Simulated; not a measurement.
# Stack of 2H-WSSe under blue phosphorene, shifted by two thirds of the diagonal in a perpendicular field

What dipole does a perpendicular field induce in the stack of 2H-WSSe under blue phosphorene, shifted by two thirds of the diagonal, and does the gap follow? A positive field points along +c.

Program: an electronic-structure code. Level of theory: plane-wave DFT, PBE-D3(BJ), built-in PAW. Results are calculated unless marked as measured.

## (1) The structure

The cell holds 5 atoms: 1 Se, 1 W, 1 S and 2 P. Cell: a = 3.265 Å, b = 3.265 Å, c = 46.845 Å, α = 90.0°, β = 90.0°, γ = 120.0°. Regions: layer 1: 2H-WSSe, 3 atoms (1 Se, 1 W and 1 S); layer 2: blue phosphorene, 2 atoms (2 P). Vacuum lies along c.

As a file:

```cif
data_structure
_symmetry_space_group_name_H-M 'P 1'
_symmetry_Int_Tables_number 1
_cell_length_a 3.2650
_cell_length_b 3.2650
_cell_length_c 46.8448
_cell_angle_alpha 90.000
_cell_angle_beta 90.000
_cell_angle_gamma 120.000
_cell_volume 432.47
loop_
_atom_site_label
_atom_site_type_symbol
_atom_site_fract_x
_atom_site_fract_y
_atom_site_fract_z
_atom_site_occupancy
Se1 Se 0.33333 0.66667 0.41520 1
W2 W 0.00000 0.00000 0.45599 1
S3 S 0.33333 0.66667 0.49215 1
P4 P 0.33333 0.66667 0.55833 1
P5 P 0.00000 0.00000 0.58480 1
```

## (2) Relaxing the slab

The starting cell is a guess, so the in-plane lattice and the atoms are relaxed first, with the slab cut off from its images along the normal.

input.yaml

```yaml
crystal:
  lattice:
    - [3.265, 0.0, 0.0]
    - [-1.6325, 2.8275729434, 0.0]
    - [0.0, 0.0, 46.8448128103]
  atoms:
    - { symbol: Se, position: [0.3333333333, 0.6666666667, 0.4152007198] }
    - { symbol: W, position: [0.0, 0.0, 0.4559890125] }
    - { symbol: S, position: [0.3333333333, 0.6666666667, 0.4921529498] }
    - { symbol: P, position: [0.3333333333, 0.6666666667, 0.5583289] }
    - { symbol: P, position: [0.0, 0.0, 0.5847992802] }
  periodic: [true, true, false]
kpoints:
  mp_grid: { grid: [12, 12, 1] }
hamiltonian:
  xc: pbe
  dispersion: d3bj
scf:
  occupations: { method: fermi_dirac, width: 0.05 }
  convergence: { dr2_threshold: 1.0e-09 }
relax:
  f_tol: 0.004
  max_steps: 90
  cell: {}
output:
  write_potential: true
  write_density: true
  volumetric_format: npy
```

Launch:

```bash
dft run input.yaml --threads 2 --pin off --max-ram 3072MiB --backend cpu --events-out ev --progress --plain --runs-dir out
```

Numbers of over 12 decimals in the logs are rounded to 6 here.

Log:

```text
Warning: relax.cell: scf.convergence.dr2_threshold = 1e-9 eV is looser than the 1.55271639727e-10 eV advised for a relaxation that steers and ends on the stress (1e-10 eV for each atom of the cell: 5, times the square of relax.cell.stress_2d_tol = 0.05 N/m over 17.9 Å (the atoms' height at the walk's start and 5 Å past either face), 2.786e-2 GPa, over a crystal's default 0.05). What an SCF threshold leaves in a stress goes as its square root, and in the free energy as the threshold itself, and one threshold admits the most on a small cell: [figures from the program's tests cut] Set scf.convergence.dr2_threshold to 1.55271639727e-10 eV or tighter. [rest of the remark cut]
Engine: dft, x86_64-unknown-linux-gnu
Pseudopotentials: kind: paw
Pseudopotential: Se, paw, valence charge 16, recommended cutoff 420 eV (normal), Se.paw
Pseudopotential: W, paw, valence charge 14, recommended cutoff 420 eV (normal), W.paw
Pseudopotential: S, paw, valence charge 6, recommended cutoff 420 eV (normal), S.paw
Pseudopotential: P, paw, valence charge 5, recommended cutoff 420 eV (normal), P.paw
Functional definition: PBE
  parameter kappa = 0.804
  parameter beta = 0.066725
  exchange = pbe_x(kappa = kappa, mu = beta*pi^2/3)
  correlation = pbe_c(beta = beta)
Crystal: 5 atoms, lattice volume = 432.473 Å³
Basis set: ecut = 420 eV, 8617 PW (Γ), exchange–correlation on 48×48×640 points (8 copies of the dense FFT grid, shifted against one another)
Bands: 28, of which v1, the nominal top of the filled ones, is band 23 counted from 1 (22 counted from 0)
Symmetry: 6 space group operations
Space group: P3m1 (ITA 156), of the structure as read, at distance tolerance 7.6e-5 Å
k-points: 19 of 144 (time reversal used)
Non-local potential: Se, projectors of the file, l = 0: 2, l = 1: 2, l = 2: 3, l = 3: 1
Non-local potential: W, projectors of the file, l = 0: 3, l = 1: 2, l = 2: 2, l = 3: 1
Non-local potential: S, projectors of the file, l = 0: 2, l = 1: 2, l = 2: 2
Non-local potential: P, projectors of the file, l = 0: 2, l = 1: 2, l = 2: 2
PAW form: soft (Blöchl's): semilocal exchange-correlation on the pseudo side does not see the compensation charge
PAW one-centre angular grid: Se, 590 points (default); XC on 64 Gauss nodes
PAW one-centre angular grid: W, 590 points (default); XC on 64 Gauss nodes
PAW one-centre angular grid: S, 110 points (default); XC on 64 Gauss nodes
PAW one-centre angular grid: P, 110 points (default); XC on 64 Gauss nodes
Initial density: superposition of atomic densities (neutral atoms: chi_scale 0, normalization atom), corrected by the library's trained network
Initial wavefunctions: pseudopotential atomic-orbital guess
Functional: x = pbe(κ = 0.804, μ = 0.219515), c = pbe(β = 0.066725)
SCF iter   1: F=—  HF=-18270.240266 eV  |F-HF|=—  |Δ(HF+E_count)|=         —  Δρ=2.55e-3  dr2=2.38e-1  ethr=1.77e-3  ⟨swp⟩=14.8  Hψ=3932  notcnv=0
preconditioner: auto → Resta (q_TF=auto, 1.878 Å⁻¹)  ε∞=2.4  [insulator: Δε(μ)=1.068 eV  Ē_g=7.852 eV  σ=0.050 eV  W_gap=1.00  n_scr=28 (ndim 8)  ℏωp=9.4 eV  f_vac=0.745  D(μ)=0.00/eV (n_scr^D=0)  ε∞_Penn≈2.4  vacuum switching on, ρ_ref=4.5e-3 e/Å³]
SCF iter   2: F=—  HF=-18270.303524 eV  |F-HF|=—  |Δ(HF+E_count)|=   6.33e-2  Δρ=4.30e-3  dr2=1.08e0  ethr=5.18e-4  ⟨swp⟩=4.3  Hψ=1161  notcnv=0  defer=3  recentre
SCF iter   3: F=—  HF=-18270.228970 eV  |F-HF|=—  |Δ(HF+E_count)|=   7.46e-2  Δρ=1.37e-3  dr2=1.44e-2  ethr=5.18e-4  ⟨swp⟩=3.4  Hψ=1140  notcnv=0  defer=1
SCF iter   4: F=—  HF=-18270.231997 eV  |F-HF|=—  |Δ(HF+E_count)|=   3.03e-3  Δρ=5.99e-4  dr2=5.00e-3  ethr=3.13e-5  ⟨swp⟩=2.9  Hψ=1080  notcnv=0  defer=2
SCF iter   5: F=—  HF=-18270.232007 eV  |F-HF|=—  |Δ(HF+E_count)|=   9.91e-6  Δρ=1.76e-4  dr2=4.64e-4  ethr=1.09e-5  ⟨swp⟩=2.9  Hψ=824  notcnv=0  defer=2
SCF iter   6: F=—  HF=-18270.231977 eV  |F-HF|=—  |Δ(HF+E_count)|=   3.06e-5  Δρ=1.04e-4  dr2=5.97e-5  ethr=1.01e-6  ⟨swp⟩=3.0  Hψ=969  notcnv=0  defer=2
SCF iter   7: F=—  HF=-18270.231914 eV  |F-HF|=—  |Δ(HF+E_count)|=   6.27e-5  Δρ=5.12e-5  dr2=7.65e-5  ethr=1.30e-7  ⟨swp⟩=2.9  Hψ=1128  notcnv=0  defer=2
SCF iter   8: F=—  HF=-18270.231911 eV  |F-HF|=—  |Δ(HF+E_count)|=   3.25e-6  Δρ=1.74e-5  dr2=2.00e-6  ethr=1.30e-7  ⟨swp⟩=2.7  Hψ=783  notcnv=0  defer=2
SCF iter   9: F=—  HF=-18270.231870 eV  |F-HF|=—  |Δ(HF+E_count)|=   4.03e-5  Δρ=6.32e-6  dr2=7.72e-7  ethr=4.36e-9  ⟨swp⟩=3.3  Hψ=1218  notcnv=0  defer=1
SCF iter  10: F=—  HF=-18270.231870 eV  |F-HF|=—  |Δ(HF+E_count)|=   2.96e-7  Δρ=2.64e-6  dr2=4.39e-8  ethr=1.68e-9  ⟨swp⟩=2.8  Hψ=1040  notcnv=0  defer=1
SCF iter  11: F=—  HF=-18270.231870 eV  |F-HF|=—  |Δ(HF+E_count)|=   3.10e-9  Δρ=7.55e-7  dr2=9.83e-9  ethr=9.55e-11  ⟨swp⟩=3.3  Hψ=1226  notcnv=0  defer=1
SCF iter  12: F=-18270.231870 eV  HF=-18270.231870 eV  |F-HF|=2.33e-10  |Δ(HF+E_count)|=   1.49e-9  Δρ=2.32e-7  dr2=6.31e-10  ethr=2.17e-12  ⟨swp⟩=11.0  Hψ=4809  notcnv=0
SCF 1 converged in 12 iterations: F = -18270.231870 eV  dr2 = 6.31e-10
  greatest PAW one-centre occupation: 1.000 electrons in one spin orbital (limit 2), on the Se atom at site 0 (counted from 0), in its partial waves of l = 2
relax step   1: F+E_penalty+E_count = -18270.23187008 eV  Δ(F+E_penalty+E_count) = +0.000e0 eV  max|allowed force component| = 2.880e0 eV/Å  Δτ_max = 0.0000 Å  P = -7.599 N/m  Ω = 432.473 Å³  fix = [c, alpha, beta]  reactions: c -0.000 N/m  (12 SCF iters, accepted)
Crystal: 5 atoms, lattice volume = 428.748 Å³
Basis set: ecut = 420 eV, 8533 PW (Γ), exchange–correlation on 48×48×640 points (8 copies of the dense FFT grid, shifted against one another)
Initial density: handed on by an earlier stage of this run
Initial wavefunctions: those handed on with the density
iter 1 solved again at ethr=5.44e-4 eV; its pass at ethr=3.10e-3 eV (dr2=2.50e-1 eV) is discarded
SCF iter   1: F=—  HF=-18270.874442 eV  |F-HF|=—  |Δ(HF+E_count)|=         —  Δρ=5.92e-3  dr2=2.53e-1  ethr=5.44e-4  ⟨swp⟩=2.0  Hψ=4469  notcnv=0
preconditioner: auto → Resta (q_TF=auto, 1.881 Å⁻¹)  ε∞=2.3  [insulator: Δε(μ)=1.171 eV  Ē_g=8.302 eV  σ=0.050 eV  W_gap=1.00  n_scr=28 (ndim 8)  ℏωp=9.5 eV  f_vac=0.748  D(μ)=0.00/eV (n_scr^D=0)  ε∞_Penn≈2.3  vacuum switching on, ρ_ref=5.0e-3 e/Å³]
SCF iter   2: F=—  HF=-18270.853923 eV  |F-HF|=—  |Δ(HF+E_count)|=   2.05e-2  Δρ=3.67e-3  dr2=1.63e-1  ethr=5.44e-4  ⟨swp⟩=3.8  Hψ=1067  notcnv=0
SCF iter   3: F=—  HF=-18270.830113 eV  |F-HF|=—  |Δ(HF+E_count)|=   2.38e-2  Δρ=1.81e-3  dr2=1.33e-2  ethr=3.55e-4  ⟨swp⟩=3.1  Hψ=919  notcnv=0  defer=6
[...]
SCF iter   2: F=—  HF=-18270.879742 eV  |F-HF|=—  |Δ(HF+E_count)|=   4.77e-3  Δρ=3.24e-3  dr2=7.52e-2  ethr=2.43e-4  ⟨swp⟩=3.3  Hψ=849  notcnv=0
SCF iter   3: F=—  HF=-18270.889578 eV  |F-HF|=—  |Δ(HF+E_count)|=   9.84e-3  Δρ=2.60e-3  dr2=1.75e-1  ethr=1.64e-4  ⟨swp⟩=4.2  Hψ=1108  notcnv=0  recentre
SCF iter   4: F=—  HF=-18270.874984 eV  |F-HF|=—  |Δ(HF+E_count)|=   1.46e-2  Δρ=7.44e-4  dr2=2.94e-3  ethr=1.64e-4  ⟨swp⟩=3.4  Hψ=960  notcnv=0  defer=1
SCF iter   5: F=—  HF=-18270.875244 eV  |F-HF|=—  |Δ(HF+E_count)|=   2.59e-4  Δρ=3.28e-4  dr2=4.38e-4  ethr=6.39e-6  ⟨swp⟩=2.9  Hψ=975  notcnv=0  defer=1
SCF iter   6: F=—  HF=-18270.875283 eV  |F-HF|=—  |Δ(HF+E_count)|=   3.94e-5  Δρ=1.67e-4  dr2=1.72e-4  ethr=9.53e-7  ⟨swp⟩=3.1  Hψ=1085  notcnv=0  defer=1
SCF iter   7: F=—  HF=-18270.875247 eV  |F-HF|=—  |Δ(HF+E_count)|=   3.62e-5  Δρ=6.71e-5  dr2=3.52e-5  ethr=3.75e-7  ⟨swp⟩=3.3  Hψ=976  notcnv=0  defer=1
SCF iter   8: F=—  HF=-18270.875185 eV  |F-HF|=—  |Δ(HF+E_count)|=   6.19e-5  Δρ=2.23e-5  dr2=2.74e-6  ethr=7.64e-8  ⟨swp⟩=3.5  Hψ=1114  notcnv=0  defer=1
SCF iter   9: F=—  HF=-18270.875146 eV  |F-HF|=—  |Δ(HF+E_count)|=   3.92e-5  Δρ=4.88e-6  dr2=1.20e-7  ethr=5.96e-9  ⟨swp⟩=3.2  Hψ=1103  notcnv=0  defer=2
SCF iter  10: F=—  HF=-18270.875146 eV  |F-HF|=—  |Δ(HF+E_count)|=   2.54e-7  Δρ=1.05e-6  dr2=5.21e-9  ethr=2.61e-10  ⟨swp⟩=3.2  Hψ=1079  notcnv=0  defer=2
SCF iter  11: F=-18270.875146 eV  HF=-18270.875146 eV  |F-HF|=4.26e-10  |Δ(HF+E_count)|=   1.18e-8  Δρ=3.09e-7  dr2=6.43e-10  ethr=2.17e-12  ⟨swp⟩=14.2  Hψ=4839  notcnv=0
SCF 3 converged in 11 iterations: F = -18270.875146 eV  dr2 = 6.43e-10
relax step   3: F+E_penalty+E_count = -18270.87514600 eV  Δ(F+E_penalty+E_count) = -4.614e-2 eV  max|allowed force component| = 1.761e-1 eV/Å  Δτ_max = 0.1947 Å  P = -0.872 N/m  Ω = 424.902 Å³  energy of the carried Pulay correction = +2.431e-4 eV  fix = [c, alpha, beta]  reactions: c -0.000 N/m  (11 SCF iters, accepted)
[...]
relax step   4: F+E_penalty+E_count = -18270.87734628 eV  Δ(F+E_penalty+E_count) = -2.200e-3 eV  max|allowed force component| = 6.046e-2 eV/Å  Δτ_max = 0.0182 Å  P = -0.091 N/m  Ω = 423.575 Å³  energy of the carried Pulay correction = +2.862e-4 eV  fix = [c, alpha, beta]  reactions: c -0.000 N/m  (10 SCF iters, accepted)
[...]
relax step   5: F+E_penalty+E_count = -18270.87751076 eV  Δ(F+E_penalty+E_count) = -1.645e-4 eV  max|allowed force component| = 1.532e-2 eV/Å  Δτ_max = 0.0043 Å  P = -0.048 N/m  Ω = 423.381 Å³  energy of the carried Pulay correction = +2.925e-4 eV  fix = [c, alpha, beta]  reactions: c -0.000 N/m  (9 SCF iters, accepted)
[...]
relax step   6: F+E_penalty+E_count = -18270.87753148 eV  Δ(F+E_penalty+E_count) = -2.072e-5 eV  max|allowed force component| = 1.415e-3 eV/Å  Δτ_max = 0.0022 Å  P = -0.002 N/m  Ω = 423.222 Å³  energy of the carried Pulay correction = +2.976e-4 eV  fix = [c, alpha, beta]  reactions: c -0.000 N/m  (8 SCF iters, accepted)
Initial wavefunctions: pseudopotential atomic-orbital guess (no wavefunctions were taken with the density)
iter 1 solved again at ethr=1.50e-7 eV; its pass at ethr=3.10e-3 eV (dr2=6.92e-5 eV) is discarded
SCF iter   1: F=—  HF=-18270.877293 eV  |F-HF|=—  |Δ(HF+E_count)|=         —  Δρ=1.36e-5  dr2=1.09e-7  ethr=1.50e-7  ⟨swp⟩=6.7  Hψ=6891  notcnv=0
preconditioner: auto → Resta (q_TF=auto, 1.885 Å⁻¹)  ε∞=2.3  [insulator: Δε(μ)=1.407 eV  Ē_g=8.376 eV  σ=0.050 eV  W_gap=1.00  n_scr=28 (ndim 8)  ℏωp=9.6 eV  f_vac=0.739  D(μ)=0.00/eV (n_scr^D=0)  ε∞_Penn≈2.3  vacuum switching on, ρ_ref=5.1e-3 e/Å³]
SCF iter   2: F=—  HF=-18270.877226 eV  |F-HF|=—  |Δ(HF+E_count)|=   6.63e-5  Δρ=7.08e-6  dr2=3.07e-8  ethr=2.36e-10  ⟨swp⟩=4.7  Hψ=1615  notcnv=0
SCF iter   3: F=—  HF=-18270.877226 eV  |F-HF|=—  |Δ(HF+E_count)|=   4.33e-8  Δρ=1.40e-6  dr2=2.58e-8  ethr=6.67e-11  ⟨swp⟩=3.0  Hψ=1144  notcnv=0
SCF iter   4: F=—  HF=-18270.877226 eV  |F-HF|=—  |Δ(HF+E_count)|=   1.66e-9  Δρ=5.97e-7  dr2=2.40e-9  ethr=5.60e-11  ⟨swp⟩=2.7  Hψ=816  notcnv=0
SCF iter   5: F=-18270.877226 eV  HF=-18270.877226 eV  |F-HF|=2.98e-10  |Δ(HF+E_count)|=  1.09e-10  Δρ=2.49e-7  dr2=4.28e-10  ethr=2.17e-12  ⟨swp⟩=16.5  Hψ=4856  notcnv=0
SCF 7 converged in 5 iterations: F = -18270.877226 eV  dr2 = 4.28e-10
relax step   7: F+E_penalty+E_count = -18270.87722632 eV  Δ(F+E_penalty+E_count) = +3.052e-4 eV  max|allowed force component| = 1.418e-3 eV/Å  Δτ_max = 0.0000 Å  P = -0.002 N/m  Ω = 423.222 Å³  fix = [c, alpha, beta]  reactions: c -0.000 N/m  stress off target by 2.40e-3 N/m on what of the cell is left free  SCF on the basis re-selected at this cell (its energy is not comparable with the rows above)  (5 SCF iters)
basis re-selected at this cell: Δ(F+E_penalty+E_count) = +3.052e-4 eV, ΔP = -0.001 N/m vs the last step (what re-selecting the basis moved, of the pressure what is left beyond the Pulay correction that the steps carried, after the strain that the cell walked since its last selection, with what the two solves' SCF thresholds leave and, on support functions, any second-order correction that the steps lacked; it is no m [...]
SCF converged after 5 iterations
Free energy (F): -18270.877226 eV
Harris-Foulkes:  -18270.877226 eV  (|F-HF|=2.98e-10)
Internal energy: -18270.877226 eV  (E = F + TS)
E sigma→0 (E₀):  -18270.877226 eV
Entropy (-TS):   -0.000000 eV (-0.000 meV/atom)
Fermi energy:    -4.596648 eV
--- Per-component energies (eV) ---
  E_band       = -1252.059199
  E_kinetic    = 817.401919
  E_local      = -185600.698218  (includes V_loc(G=0)·N_el)
  E_nonlocal   = -498.252226
  E_hartree    = 92251.127481
  E_xc         = -591.491400
  E_vxc        = -546.256588  (∫ρ·V_xc dr)
  E_paw        = -12212.977739  (= ΣΔE_a)
  E_vpaw       = 73.492785  (= ΣTr[D̂ρ^β])
  E_aug_tail   = -0.000664  (compensation charges beyond the density's cutoff)
  E_ewald      = 87565.603006
  E_disp       = -1.589385  (pairwise vdW)
  E_smearing   = -0.000000  (= −TS)
  E_closure    = -0.000000  (closes the sum)
  Σ components = -18270.877226   (vs F -18270.877226, Δ=0.00e0)
--- Forces (eV/Å), atoms counted from 1 ---
  atom   1  Se     0.00000000     0.00000000     0.00058705
  atom   2  W      0.00000000    -0.00000000    -0.00141773
  atom   3  S      0.00000000    -0.00000000     0.00074751
  atom   4  P      0.00000000    -0.00000000    -0.00027025
  atom   5  P      0.00000000     0.00000000     0.00035668
  max |Σ_I F_I| component: 3.26e-6 eV/Å
--- 2D stress c σ (N/m, compression-positive) ---
       -0.002396       0.000000      -0.000000
        0.000000      -0.002396      -0.000000
       -0.000000      -0.000000      -0.000000
  P = ½ c Tr σ = -0.0024 N/m
--- Band table (eV; the first three rows and the last of 19) ---
  k-point 0: bands = [... 19 lower, -6.4224, -5.7772, -5.7772, -5.2803, -2.4282, -2.4282, -2.1798, -2.1798, ... 1 higher]
  k-point 1: bands = [... 19 lower, -6.6783, -6.3473, -6.0429, -5.3257, -2.6151, -2.5253, -2.3745, -2.1613, ... 1 higher]
  k-point 2: bands = [... 19 lower, -6.8584, -6.6104, -6.2225, -5.5455, -3.1664, -2.7769, -2.6181, -2.5272, ... 1 higher]
  k-point 18: bands = [... 19 lower, -7.9283, -7.5937, -7.4060, -5.3823, -3.7967, -3.6058, -2.2945, -1.6024, ... 1 higher]
  the weakly bound empty levels are not read free of the cell's end (no_gap_told)
--- Relaxed structure (6 steps of the walk, 6 accepted, 1 SCFs on fresh bases) ---
  F+E_penalty+E_count = -18270.87722632 eV   max|allowed force component| = 1.418e-3 eV/Å   (the final SCF, on the basis selected at the relaxed cell)
  cell:  # Å, volume = 423.2225 Å³
    - [3.229894, 0, 0]
    - [-1.614947, 2.797170, 0]
    - [0, 0, 46.8448128103]
  atoms:
    - { symbol: Se, position: [0.333333, 0.666667, 0.415818] }
    - { symbol: W, position: [-1.8878076014935825e-18, -3.330669074069341e-17, 0.452434] }
    - { symbol: S, position: [0.333333, 0.666667, 0.485264] }
    - { symbol: P, position: [0.333333, 0.666667, 0.563130] }
    - { symbol: P, position: [2.6690136298945814e-18, -3.3306690740693395e-17, 0.589826] }
```

It took 5.7 min on 2 threads of Intel Xeon at 2.50GHz (Skylake/Cascade Lake), shared host; peak memory 0.73 GiB; 6.8 min of CPU time.

Relaxation path:

```tsv
step	energy less that of the first step (eV)	largest force component (eV/Å)	volume (Å³)
1	0.0000	2.8799	432.47
2	-0.5971	0.8464	428.75
3	-0.6433	0.1761	424.90
4	-0.6455	0.0605	423.57
5	-0.6456	0.0153	423.38
6	-0.6457	0.0014	423.22
7*	-0.6454	0.0014	423.22
```

Relaxation steps marked * repeat the geometry before them on a plane-wave basis chosen anew for their cell, so energy and pressure can jump there.

Forces are held to the 6 operations that the run works with; a distortion that breaks them can't arise in this run.

```tsv
cell as run	before	after	change
a (Å)	3.265	3.230	-1.1 %
b (Å)	3.265	3.230	-1.1 %
```

The atoms that moved most (Å, along periodic axes as changes of fractional coordinates times the final cell, across vacuum about the mean position):

```tsv
atom	dx	dy	dz	length
S3	0.000	0.000	-0.323	0.323
P5	0.000	0.000	0.235	0.235
P4	0.000	0.000	0.225	0.225
W2	0.000	0.000	-0.167	0.167
Se1	0.000	0.000	0.029	0.029
```

The lattice constant a goes from 3.265 to 3.230 Å.

(Continued in part 2 of 2.)

[Logs are printed without paths, hosts, clocks, repeated set-up lines and the standing remarks that a program may print on its own settings, such as how far it seeks lower states.]

[Hosts, paths, dates, database ids (printed as entryN), source tags and the programs' standing remarks are cut or masked in the printed files.]

[Maps of the electrostatic potential energy from the program leave out the sawtooth potential of an applied field or a dipole correction, so their vacuum need not be flat; planar profiles and work functions include it.]
